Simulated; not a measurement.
Some values are withheld and marked by numbers in brackets.

**The perfect Pt wire along [111], 7 atoms a period**

The cell holds 7 atoms: 7 Pt. Its edges and angles: a = 9.607 Å, b = 10.041 Å, c = 6.340 Å, α = 90.0°, β = 90.0°, γ = 90.0°. Vacuum lies along a and b. The structure's axis is c.

```xyz
7
Lattice="9.6070 0.0000 0.0000 0.0000 10.0410 0.0000 0.0000 0.0000 6.3402" Properties=species:S:1:pos:R:3
Pt    4.8036    5.0207    0.0000
Pt    3.4717    4.2391    2.0815
Pt    4.8036    6.5680    2.0744
Pt    6.1355    4.2391    2.0815
Pt    3.4717    5.8024    4.2587
Pt    4.8036    3.4735    4.2658
Pt    6.1355    5.8024    4.2587
```

* method: DFT PBE, plane waves, PAW; relaxation of a wire's period; PAW set soft_1 (and 1 further level or step)
* program: unnamed code
* settings of one run: cutoff 420 eV, 1×1×12 k-mesh, Fermi-Dirac occupations, smearing width 0.05 eV, PAW set soft 1
* cost: 2 runs, 69 s in all on 4 threads of Arm Neoverse V2, shared host (the runs of this entry)
* notes: Values taken over the cell’s volume include its vacuum. Spin-orbit coupling is left out. Spin-orbit coupling is left out, which matters for the bands of heavy atoms.
* cell length, PBE: 6.340 Å
* ballistic conductance by band crossings, a lower bound, PBE: [1]

Q: Give the missing entries.

[1] ballistic conductance by band crossings, a lower bound, PBE (Pt wire along [111], 7 atoms a period): 3 G₀. Under PBE the cell's length is 6.34 Å, and the bands cross the Fermi level 3 times between Γ and Z, which gives a perfect wire at least 3 G₀ (opposite crossings within one step of the path cancel in such a count).

[Logs are printed without paths, hosts, clocks, repeated set-up lines and the standing remarks that a program may print on its own settings, such as how far it seeks lower states.]

[Hosts, paths, dates, database ids (printed as entryN), source tags and the programs' standing remarks are cut or masked in the printed files.]
